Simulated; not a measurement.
Entries from a set of simulations; values are calculated unless marked as measured.

```xyz
11
Lattice="4.421 0.000 0.000 -0.737 4.359 0.000 0.000 0.000 23.102" Properties=species:S:1:pos:R:3 subject="Simulated STM of Cu(531)" method="plane-wave DFT, PBE-D3(BJ), built-in PAW; Tersoff-Hamann images (and 1 further level or step)" program="unnamed code" settings_of_one_run="cutoff 420 eV, 14×14×1 k-mesh, Fermi-Dirac occupations, smearing width 0.05 eV, surface Cu(531), biases (-0.3, -1, -2, 0.3, 1, 2) V, heights (3.5) Å" cost="4 runs, 9.1 min in all on 4 threads of Arm Neoverse V2, shared host (the runs of this entry)" notes="The program’s warnings: published levels not confirmed and xc potential rough in thin density. The in-plane cell was held at the value typed in, not relaxed." work_function="4.18 eV" filled_states_sample_bias_minus_0p3_v_setpoint_the_mean_density_at_3p5_a="corrugation 0.30 Å, highest over Cu" filled_states_sample_bias_minus_1_v_setpoint_the_mean_density_at_3p5_a="corrugation 0.27 Å, highest over Cu" filled_states_sample_bias_minus_2_v_setpoint_the_mean_density_at_3p5_a="corrugation 0.35 Å, highest over Cu" empty_states_sample_bias_plus_0p3_v_setpoint_the_mean_density_at_3p5_a="corrugation 0.31 Å, highest over Cu" empty_states_sample_bias_plus_1_v_setpoint_the_mean_density_at_3p5_a="corrugation 0.42 Å, highest over Cu" empty_states_sample_bias_plus_2_v_setpoint_the_mean_density_at_3p5_a="corrugation 0.47 Å, highest over Cu"
Cu    2.948    2.740    8.500
Cu    0.000    0.747    9.110
Cu    0.737    3.114    9.720
Cu    2.201    1.108   10.228
Cu    2.940    3.482   10.864
Cu   -0.002    1.480   11.487
Cu    0.747    3.857   12.074
Cu    2.228    1.893   12.706
Cu    2.935    4.230   13.308
Cu   -0.006    2.246   13.849
Cu    1.450    0.255   14.355
```

[Logs are printed without paths, hosts, clocks, repeated set-up lines and the standing remarks that a program may print on its own settings, such as how far it seeks lower states.]

[Hosts, paths, dates, database ids (printed as entryN), source tags and the programs' standing remarks are cut or masked in the printed files.]
